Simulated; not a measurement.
**Simulated STM of Pt(110)-(2x1)-Sb surface alloy**

What would an STM show on Pt(110)-(2x1)-Sb surface alloy at several biases?

Main program and level: unnamed code; plane-wave DFT, PBEsol, built-in PAW, in the first sound run; inputs show where later runs differ.

### 1. The structure

The cell holds 10 atoms: 9 Pt and 1 Sb. Cell: a = 3.920 Å, b = 5.544 Å, c = 22.892 Å, α = 90.0°, β = 90.0°, γ = 90.0°. Vacuum lies along c.

### 2. Relaxing the slab

The structure is relaxed first, because levels and dipoles at a surface follow the positions of the outer atoms.

Contents of input.yaml:

```yaml
crystal:
  lattice:
    - [3.92, 0.0, 0.0]
    - [0.0, 5.5437171645, 0.0]
    - [0.0, 0.0, 22.8917171645]
  atoms:
    - { symbol: Pt, position: [0.0, 0.0, 0.3713133418] }
    - { symbol: Pt, position: [0.0, 0.5, 0.3713133418] }
    - { symbol: Pt, position: [0.5, 0.25, 0.4318561696] }
    - { symbol: Pt, position: [0.5, 0.75, 0.4318561696] }
    - { symbol: Pt, position: [0.0, 0.0, 0.4923989975] }
    - { symbol: Pt, position: [0.0, 0.5, 0.4923989975] }
    - { symbol: Pt, position: [0.5, 0.25, 0.5529418253] }
    - { symbol: Pt, position: [0.5, 0.75, 0.5529418253] }
    - { symbol: Pt, position: [0.0, 0.0, 0.6134846531] }
    - { symbol: Sb, position: [0.0, 0.5, 0.6286866582] }
kpoints:
  mp_grid: { grid: [7, 5, 1] }
hamiltonian:
  xc: pbesol
scf:
  occupations: { method: fermi_dirac, width: 0.1 }
  convergence: { dr2_threshold: 1.0e-08 }
efield:
  axis: 3
  dipole_correction: true
  ramp_position: 0.97
  ramp_width: 0.06
relax:
  f_tol: 0.015
  max_steps: 90
  constraints: [{ sites: [0, 1, 2, 3] }]
output:
  write_potential: true
  write_density: true
  volumetric_format: npy
```

On the command line:

```sh
$ dft run input.yaml --threads 4 --pin off --max-ram 6144MiB --backend cpu --events-out ev --progress --plain --runs-dir out
```

Numbers of over 12 decimals in the logs are rounded to 6 here.

The log of the run:

```text
Engine: dft, x86_64-unknown-linux-gnu
Pseudopotentials: kind: paw
Pseudopotential: Pt, paw, valence charge 18, recommended cutoff 420 eV (normal), Pt.paw
Pseudopotential: Sb, paw, valence charge 15, recommended cutoff 420 eV (normal), Sb.paw
Functional definition: PBEsol
  exchange = pbesol_x
  correlation = pbesol_c
Crystal: 10 atoms, lattice volume = 497.468 Å³
Basis set: ecut = 420 eV, 9783 PW (Γ), exchange–correlation on 54×80×320 points (8 copies of the dense FFT grid, shifted against one another)
Bands: 107, of which v1, the nominal top of the filled ones, is band 89 counted from 1 (88 counted from 0)
Symmetry: 4 space group operations
Space group: Pmm2 (ITA 25), of the structure as read, at distance tolerance 7.9e-5 Å
k-points: 12 of 35
Non-local potential: Pt, projectors of the file, l = 0: 3, l = 1: 2, l = 2: 2, l = 3: 1
Non-local potential: Sb, projectors of the file, l = 0: 2, l = 1: 2, l = 2: 2, l = 3: 2
PAW form: soft (Blöchl's): semilocal exchange-correlation on the pseudo side does not see the compensation charge
PAW frozen core: Pt, regenerated for the run's functional, and the local potential with it (the file was generated under x = pbe(κ = 0.804, μ = 0.219515), c = pbe(β = 0.066725))
PAW frozen core: Sb, regenerated for the run's functional, and the local potential with it (the file was generated under x = pbe(κ = 0.804, μ = 0.219515), c = pbe(β = 0.066725))
PAW one-centre angular grid: Pt, 590 points (default); XC on 64 Gauss nodes
PAW one-centre angular grid: Sb, 590 points (default); XC on 64 Gauss nodes
Initial density: superposition of atomic densities (neutral atoms: chi_scale 0, normalization atom), corrected by the library's trained network
Initial wavefunctions: pseudopotential atomic-orbital guess
Functional: x = pbesol(κ = 0.804, μ = 0.123457), c = pbesol(β = 0.046)
SCF iter   1: F=—  HF=-117858.482512 eV  |F-HF|=—  |Δ(HF+E_count)|=         —  Δρ=9.34e-3  dr2=4.27e0  ethr=1.77e-3  p=0.062 e·Å  D=2.26e-2 V/Å  ΔV_dip=-0.52 eV  dr2_dipole=1.34e0  V_vac-E_F(+/−)=4.53/5.05 eV  ⟨swp⟩=7.8  Hψ=5575  notcnv=0  defer=23
efield: sawtooth ramp at fractional position 0.9700 (set: `efield.ramp_position`, or a place that a band, a saddle search or an elastic batch's reference lends), width 0.0600; the density the first Hamiltonian is built on has a dipole p = 0.062 e·Å; the dipole correction subtracts the counter field D = 2.26e-2 V/Å, which shifts the + side's vacuum level by -0.52 eV against the − side's; the planar-averaged density in the ramp window peaks in size at 4.8e-6 e/Å³
preconditioner: auto → LDOS  [metal: Δε(μ)=0.019 eV  Ē_g=7.001 eV  σ=0.100 eV  W_gap=0.05  n_scr=110 (ndim 8)  ℏωp=16.2 eV  f_vac=0.610  D(μ)=13.54/eV (n_scr^D=92)  β→1.0]
SCF iter   2: F=—  HF=-117858.393554 eV  |F-HF|=—  |Δ(HF+E_count)|=   8.90e-2  Δρ=3.74e-3  dr2=8.89e-2  ethr=1.77e-3  p=0.119 e·Å  D=4.31e-2 V/Å  ΔV_dip=-0.99 eV  dr2_dipole=6.53e-4  V_vac-E_F(+/−)=4.45/5.44 eV  ⟨swp⟩=2.0  Hψ=1587  notcnv=0  defer=60
SCF iter   3: F=—  HF=-117858.392676 eV  |F-HF|=—  |Δ(HF+E_count)|=   8.78e-4  Δρ=1.86e-3  dr2=4.43e-2  ethr=5.02e-5  p=0.105 e·Å  D=3.83e-2 V/Å  ΔV_dip=-0.88 eV  dr2_dipole=9.91e-3  V_vac-E_F(+/−)=4.44/5.31 eV  ⟨swp⟩=2.1  Hψ=2077  notcnv=0  defer=61
SCF iter   4: F=—  HF=-117858.388214 eV  |F-HF|=—  |Δ(HF+E_count)|=   4.46e-3  Δρ=4.48e-4  dr2=1.50e-3  ethr=2.50e-5  p=0.115 e·Å  D=4.17e-2 V/Å  ΔV_dip=-0.95 eV  dr2_dipole=2.06e-5  V_vac-E_F(+/−)=4.44/5.39 eV  ⟨swp⟩=2.0  Hψ=1774  notcnv=0  defer=61
SCF iter   5: F=—  HF=-117858.388235 eV  |F-HF|=—  |Δ(HF+E_count)|=   2.07e-5  Δρ=1.44e-4  dr2=4.11e-4  ethr=8.45e-7  p=0.114 e·Å  D=4.14e-2 V/Å  ΔV_dip=-0.95 eV  dr2_dipole=1.94e-6  V_vac-E_F(+/−)=4.44/5.38 eV  ⟨swp⟩=2.4  Hψ=1819  notcnv=0  defer=61
SCF iter   6: F=—  HF=-117858.388236 eV  |F-HF|=—  |Δ(HF+E_count)|=   5.09e-7  Δρ=7.48e-5  dr2=4.96e-5  ethr=2.32e-7  p=0.114 e·Å  D=4.15e-2 V/Å  ΔV_dip=-0.95 eV  dr2_dipole=3.59e-7  V_vac-E_F(+/−)=4.44/5.39 eV  ⟨swp⟩=2.2  Hψ=1669  notcnv=0  defer=61
SCF iter   7: F=—  HF=-117858.388226 eV  |F-HF|=—  |Δ(HF+E_count)|=   9.73e-6  Δρ=2.47e-5  dr2=6.77e-6  ethr=2.80e-8  p=0.114 e·Å  D=4.16e-2 V/Å  ΔV_dip=-0.95 eV  dr2_dipole=4.07e-7  V_vac-E_F(+/−)=4.44/5.39 eV  ⟨swp⟩=2.2  Hψ=1766  notcnv=0  defer=61
SCF iter   8: F=—  HF=-117858.387484 eV  |F-HF|=—  |Δ(HF+E_count)|=   7.42e-4  Δρ=1.01e-5  dr2=8.80e-7  ethr=3.82e-9  p=0.114 e·Å  D=4.16e-2 V/Å  ΔV_dip=-0.95 eV  dr2_dipole=2.23e-11  V_vac-E_F(+/−)=4.44/5.39 eV  ⟨swp⟩=2.0  Hψ=1815  notcnv=0  defer=60
SCF iter   9: F=—  HF=-117858.387486 eV  |F-HF|=—  |Δ(HF+E_count)|=   1.80e-6  Δρ=4.01e-6  dr2=1.74e-7  ethr=4.97e-10  p=0.114 e·Å  D=4.16e-2 V/Å  ΔV_dip=-0.95 eV  dr2_dipole=1.74e-11  V_vac-E_F(+/−)=4.44/5.39 eV  ⟨swp⟩=2.0  Hψ=1792  notcnv=0  defer=60
SCF iter  10: F=—  HF=-117858.387486 eV  |F-HF|=—  |Δ(HF+E_count)|=   1.46e-7  Δρ=1.77e-6  dr2=4.02e-8  ethr=9.85e-11  p=0.114 e·Å  D=4.16e-2 V/Å  ΔV_dip=-0.95 eV  dr2_dipole=1.60e-9  V_vac-E_F(+/−)=4.44/5.39 eV  ⟨swp⟩=2.0  Hψ=1769  notcnv=0  defer=60
SCF iter  11: F=-117858.387486 eV  HF=-117858.387486 eV  |F-HF|=4.73e-8  |Δ(HF+E_count)|=   4.16e-8  Δρ=7.63e-7  dr2=5.51e-9  ethr=5.65e-12  p=0.114 e·Å  D=4.16e-2 V/Å  ΔV_dip=-0.95 eV  dr2_dipole=4.96e-11  V_vac-E_F(+/−)=4.44/5.39 eV  ⟨swp⟩=9.3  Hψ=8385  notcnv=0
SCF 1 converged in 11 iterations: F = -117858.387486 eV  dr2 = 5.51e-9
  greatest PAW one-centre occupation: 1.000 electrons in one spin orbital (limit 2), on the Pt atom at site 4 (counted from 0), in its partial waves of l = 0
relax step   1: F+E_penalty+E_count = -117858.38748637 eV  Δ(F+E_penalty+E_count) = +0.000e0 eV  max|allowed force component| = 1.560e0 eV/Å  Δτ_max = 0.0000 Å  (11 SCF iters, accepted)
Initial density: handed on by an earlier stage of this run
Initial wavefunctions: those handed on with the density
iter 1 solved again at ethr=1.12e-4 eV; its pass at ethr=3.10e-3 eV (dr2=1.97e-1 eV) is discarded
SCF iter   1: F=—  HF=-117858.860649 eV  |F-HF|=—  |Δ(HF+E_count)|=         —  Δρ=6.85e-3  dr2=1.75e-1  ethr=1.12e-4  p=0.114 e·Å  D=4.16e-2 V/Å  ΔV_dip=-0.95 eV  dr2_dipole=3.72e-3  V_vac-E_F(+/−)=4.45/5.40 eV  ⟨swp⟩=1.9  Hψ=5057  notcnv=0  defer=53
[...]
SCF iter   9: F=—  HF=-117858.864472 eV  |F-HF|=—  |Δ(HF+E_count)|=   4.03e-7  Δρ=3.99e-6  dr2=1.33e-7  ethr=7.91e-10  p=0.099 e·Å  D=3.59e-2 V/Å  ΔV_dip=-0.82 eV  dr2_dipole=3.45e-11  V_vac-E_F(+/−)=4.53/5.35 eV  ⟨swp⟩=2.0  Hψ=1702  notcnv=0  defer=68
SCF iter  10: F=—  HF=-117858.864472 eV  |F-HF|=—  |Δ(HF+E_count)|=   2.07e-7  Δρ=1.37e-6  dr2=1.62e-8  ethr=7.51e-11  p=0.099 e·Å  D=3.59e-2 V/Å  ΔV_dip=-0.82 eV  dr2_dipole=8.27e-11  V_vac-E_F(+/−)=4.53/5.35 eV  ⟨swp⟩=2.0  Hψ=1782  notcnv=0  defer=68
SCF iter  11: F=-117858.864472 eV  HF=-117858.864472 eV  |F-HF|=8.48e-9  |Δ(HF+E_count)|=   3.54e-8  Δρ=5.28e-7  dr2=3.14e-9  ethr=5.65e-12  p=0.099 e·Å  D=3.59e-2 V/Å  ΔV_dip=-0.82 eV  dr2_dipole=1.98e-10  V_vac-E_F(+/−)=4.53/5.35 eV  ⟨swp⟩=9.2  Hψ=8414  notcnv=0
SCF 3 converged in 11 iterations: F = -117858.864472 eV  dr2 = 3.14e-9
relax step   3: F+E_penalty+E_count = -117858.86447178 eV  Δ(F+E_penalty+E_count) = -2.719e-2 eV  max|allowed force component| = 2.372e-1 eV/Å  Δτ_max = 0.1462 Å  (11 SCF iters, accepted)
[...]
relax step   4: F+E_penalty+E_count = -117858.87106099 eV  Δ(F+E_penalty+E_count) = -6.589e-3 eV  max|allowed force component| = 1.937e-2 eV/Å  Δτ_max = 0.0475 Å  (10 SCF iters, accepted)
SCF iter   1: F=—  HF=-117858.871894 eV  |F-HF|=—  |Δ(HF+E_count)|=         —  Δρ=1.43e-4  dr2=9.74e-5  ethr=2.12e-7  p=0.100 e·Å  D=3.64e-2 V/Å  ΔV_dip=-0.83 eV  dr2_dipole=2.31e-5  V_vac-E_F(+/−)=4.53/5.36 eV  ⟨swp⟩=3.2  Hψ=2795  notcnv=0  defer=67
efield: sawtooth ramp at fractional position 0.9700 (set: `efield.ramp_position`, or a place that a band, a saddle search or an elastic batch's reference lends), width 0.0600; the density the first Hamiltonian is built on has a dipole p = 0.100 e·Å; the dipole correction subtracts the counter field D = 3.64e-2 V/Å, which shifts the + side's vacuum level by -0.83 eV against the − side's; the planar-averaged density in the ramp window peaks in size at 2.1e-6 e/Å³
preconditioner: auto → LDOS  [metal: Δε(μ)=0.016 eV  Ē_g=7.238 eV  σ=0.100 eV  W_gap=0.04  n_scr=110 (ndim 8)  ℏωp=16.2 eV  f_vac=0.620  D(μ)=14.18/eV (n_scr^D=106)  β→1.0]
SCF iter   2: F=—  HF=-117858.871893 eV  |F-HF|=—  |Δ(HF+E_count)|=   1.01e-6  Δρ=4.80e-5  dr2=3.16e-5  ethr=5.50e-8  p=0.100 e·Å  D=3.65e-2 V/Å  ΔV_dip=-0.84 eV  dr2_dipole=5.20e-6  V_vac-E_F(+/−)=4.53/5.36 eV  ⟨swp⟩=2.0  Hψ=2334  notcnv=0  defer=67
SCF iter   3: F=—  HF=-117858.871865 eV  |F-HF|=—  |Δ(HF+E_count)|=   2.75e-5  Δρ=2.88e-5  dr2=1.05e-5  ethr=1.79e-8  p=0.100 e·Å  D=3.65e-2 V/Å  ΔV_dip=-0.84 eV  dr2_dipole=5.57e-9  V_vac-E_F(+/−)=4.52/5.36 eV  ⟨swp⟩=2.2  Hψ=2147  notcnv=0  defer=67
SCF iter   4: F=—  HF=-117858.871126 eV  |F-HF|=—  |Δ(HF+E_count)|=   7.39e-4  Δρ=1.09e-5  dr2=9.29e-7  ethr=5.95e-9  p=0.100 e·Å  D=3.65e-2 V/Å  ΔV_dip=-0.84 eV  dr2_dipole=1.04e-8  V_vac-E_F(+/−)=4.53/5.36 eV  ⟨swp⟩=2.0  Hψ=1804  notcnv=0  defer=67
SCF iter   5: F=—  HF=-117858.871126 eV  |F-HF|=—  |Δ(HF+E_count)|=   1.64e-9  Δρ=3.67e-6  dr2=2.60e-7  ethr=5.25e-10  p=0.100 e·Å  D=3.65e-2 V/Å  ΔV_dip=-0.84 eV  dr2_dipole=2.44e-8  V_vac-E_F(+/−)=4.53/5.36 eV  ⟨swp⟩=2.0  Hψ=2052  notcnv=0  defer=67
SCF iter   6: F=—  HF=-117858.871126 eV  |F-HF|=—  |Δ(HF+E_count)|=   5.63e-8  Δρ=1.29e-6  dr2=2.15e-8  ethr=1.47e-10  p=0.100 e·Å  D=3.65e-2 V/Å  ΔV_dip=-0.84 eV  dr2_dipole=1.39e-10  V_vac-E_F(+/−)=4.53/5.36 eV  ⟨swp⟩=2.1  Hψ=1767  notcnv=0  defer=67
SCF iter   7: F=-117858.871126 eV  HF=-117858.871126 eV  |F-HF|=9.34e-9  |Δ(HF+E_count)|=   2.07e-8  Δρ=4.46e-7  dr2=2.71e-9  ethr=5.65e-12  p=0.100 e·Å  D=3.65e-2 V/Å  ΔV_dip=-0.84 eV  dr2_dipole=9.41e-12  V_vac-E_F(+/−)=4.53/5.36 eV  ⟨swp⟩=9.8  Hψ=8628  notcnv=0
SCF 5 converged in 7 iterations: F = -117858.871126 eV  dr2 = 2.71e-9
relax step   5: F+E_penalty+E_count = -117858.87112621 eV  Δ(F+E_penalty+E_count) = -6.522e-5 eV  max|allowed force component| = 2.356e-3 eV/Å  Δτ_max = 0.0028 Å  (7 SCF iters, accepted)
NSCF: frozen V_eff on 12 k-points
the band table was solved once a step of the walk had ended and its energy, with any forces and stress, was formed, with the checks that follow a solve (7048 applications of the Hamiltonian). They found nothing against the state; the energy, forces and stress were not computed again (output.eigenvalues in the input reference)
WARN: The output density's exchange-correlation potential varies sharply where the density is thin. Do not read a vacuum level from v_tot or v_xc, or from such a field of the output density. On a cell that repeats whose density bears no net charge and no dipole along the vacuum's axis use v_es (v_loc + v_h of the components); under efield.dipole_correction with no amplitude use v_es + v_field, which holds any externa [...]
SCF converged after 7 iterations
Free energy (F): -117858.871126 eV
Harris-Foulkes:  -117858.871126 eV  (|F-HF|=9.34e-9)
Internal energy: -117858.421257 eV  (E = F + TS)
E sigma→0 (E₀):  -117858.646192 eV
Entropy (-TS):   -0.449869 eV (-44.987 meV/atom)
Fermi energy:    3.581585 eV
Dipole field:    D = 0.036530 V/Å  (p = 0.100428 e·Å, saw-weighted, corrected)
Work function:   Φ+ = 4.5250 eV   Φ− = 5.3613 eV
Levels:          The Fermi level and band energies are counted from a zero that moves with the ramp; work functions are not
--- Per-component energies (eV) ---
  E_band       = -4581.124547
  E_kinetic    = 5945.821330
  E_local      = -259452.198487  (includes V_loc(G=0)·N_el)
  E_nonlocal   = 2197.518084
  E_hartree    = 126327.227333
  E_xc         = -2473.632690
  E_vxc        = -2808.935627  (∫ρ·V_xc dr)
  E_paw        = -88350.448263  (= ΣΔE_a)
  E_vpaw       = -3119.184019  (= ΣTr[D̂ρ^β])
  E_aug_tail   = 0.001720  (compensation charges beyond the density's cutoff)
  E_efield     = 0.001834  (sawtooth field / dipole correction)
  E_vefield    = 1.390363  (∫n·V_field dr)
  E_ewald      = 97944.373194
  E_core_change = 2.914688  (= ΣΔE_core)
  E_smearing   = -0.449869  (= −TS)
  E_closure    = -0.000000  (closes the sum)
  Σ components = -117858.871126   (vs F -117858.871126, Δ=0.00e0)
--- Forces (eV/Å), atoms counted from 1 ---
  atom   1  Pt     0.00000000    -0.00000000     0.93548507
  atom   2  Pt    -0.00000000     0.00000000     0.99330141
  atom   3  Pt    -0.00000000     0.22802125    -0.96492499
  atom   4  Pt     0.00000000    -0.22802125    -0.96492499
  atom   5  Pt     0.00000000    -0.00000000    -0.00127200
  atom   6  Pt    -0.00000000     0.00000000    -0.00011928
  atom   7  Pt    -0.00000000    -0.00059435     0.00235587
  atom   8  Pt     0.00000000     0.00059435     0.00235587
  atom   9  Pt     0.00000000    -0.00000000    -0.00140225
  atom  10  Sb     0.00000000    -0.00000000    -0.00085966
  max |Σ_I F_I| component: 4.94e-6 eV/Å
--- Band table (eV; the first three rows and the last of 12) ---
  k-point 0: bands = [... 85 lower, 3.3414, 3.5413, 3.8874, 4.0183, 4.0425, 4.1076, 4.3222, 5.1920, ... 14 higher]
  k-point 1: bands = [... 85 lower, 3.3448, 3.4077, 3.4896, 3.6709, 3.9645, 3.9650, 4.1366, 4.4509, ... 14 higher]
  k-point 2: bands = [... 85 lower, 3.0306, 3.1961, 3.2266, 3.5842, 3.7634, 3.8219, 3.9836, 4.7113, ... 14 higher]
  k-point 11: bands = [... 85 lower, 2.9198, 2.9766, 3.3475, 3.4387, 3.6795, 4.3044, 4.4387, 4.7332, ... 14 higher]
--- Relaxed structure (5 steps of the walk, 5 accepted, 0 SCFs on fresh bases) ---
  F+E_penalty+E_count = -117858.87112621 eV   max|allowed force component| = 2.356e-3 eV/Å
  atoms:
    - { symbol: Pt, position: [0.0, 0.0, 0.371313] }
    - { symbol: Pt, position: [0.0, 0.500000, 0.371313] }
    - { symbol: Pt, position: [0.5, 0.250000, 0.431856] }
    - { symbol: Pt, position: [0.5, 0.75, 0.431856] }
    - { symbol: Pt, position: [0, 0, 0.489738] }
    - { symbol: Pt, position: [0, 0.500000, 0.493400] }
    - { symbol: Pt, position: [0.5, 0.251392, 0.557188] }
    - { symbol: Pt, position: [0.5, 0.748608, 0.557188] }
    - { symbol: Pt, position: [0, 0, 0.607456] }
    - { symbol: Sb, position: [0, 0.500000, 0.615880] }
```

The job ended after 44 s (4 threads of Intel Xeon 6975P-C (Granite Rapids), shared host; peak memory 1.5 GiB).

Relaxation path:

```
step  energy less that of the first step (eV)  largest force component (eV/Å)
   1                                   0.0000                          1.5602
   2                                  -0.4498                          0.4371
   3                                  -0.4770                          0.2372
   4                                  -0.4836                          0.0194
   5                                  -0.4836                          0.0024
```

Forces are held to the 4 operations that the run works with; a distortion that breaks them can't arise in this run.

The atoms that moved most (Å):

```
atom     dx      dy      dz  length
Sb10  0.000   0.000  -0.293   0.293
 Pt9  0.000   0.000  -0.138   0.138
 Pt8  0.000  -0.008   0.097   0.098
 Pt7  0.000   0.008   0.097   0.098
 Pt5  0.000   0.000  -0.061   0.061
 Pt6  0.000   0.000   0.023   0.023
```

Final coordinates:

```cif
data_structure
_symmetry_space_group_name_H-M 'P 1'
_symmetry_Int_Tables_number 1
_cell_length_a 3.9200
_cell_length_b 5.5437
_cell_length_c 22.8917
_cell_angle_alpha 90.000
_cell_angle_beta 90.000
_cell_angle_gamma 90.000
_cell_volume 497.47
loop_
_atom_site_label
_atom_site_type_symbol
_atom_site_fract_x
_atom_site_fract_y
_atom_site_fract_z
_atom_site_occupancy
Pt1 Pt 0.00000 0.00000 0.37131 1
Pt2 Pt 0.00000 0.50000 0.37131 1
Pt3 Pt 0.50000 0.25000 0.43186 1
Pt4 Pt 0.50000 0.75000 0.43186 1
Pt5 Pt 0.00000 0.00000 0.48974 1
Pt6 Pt 0.00000 0.50000 0.49340 1
Pt7 Pt 0.50000 0.25139 0.55719 1
Pt8 Pt 0.50000 0.74861 0.55719 1
Pt9 Pt 0.00000 0.00000 0.60746 1
Sb10 Sb 0.00000 0.50000 0.61588 1
```

This step gave:

```yaml
energy_at_zero_smearing: -117858.6462 eV
work_function_upper_face: 4.525 eV
work_function_lower_face: 5.361 eV
dipole_along_the_normal: 0.1004 e·Å
step_between_the_vacuum_levels: -0.8362 eV
```

The relaxation took 5 steps and lowered the energy by 0.48 eV; the largest force on the free atoms ends at 0.0024 eV/Å.

The work function of the upper face is 4.53 eV.

[end of part 1 of 3]

[Logs are printed without paths, hosts, clocks, repeated set-up lines and the standing remarks that a program may print on its own settings, such as how far it seeks lower states.]

[Hosts, paths, dates, database ids (printed as entryN), source tags and the programs' standing remarks are cut or masked in the printed files.]
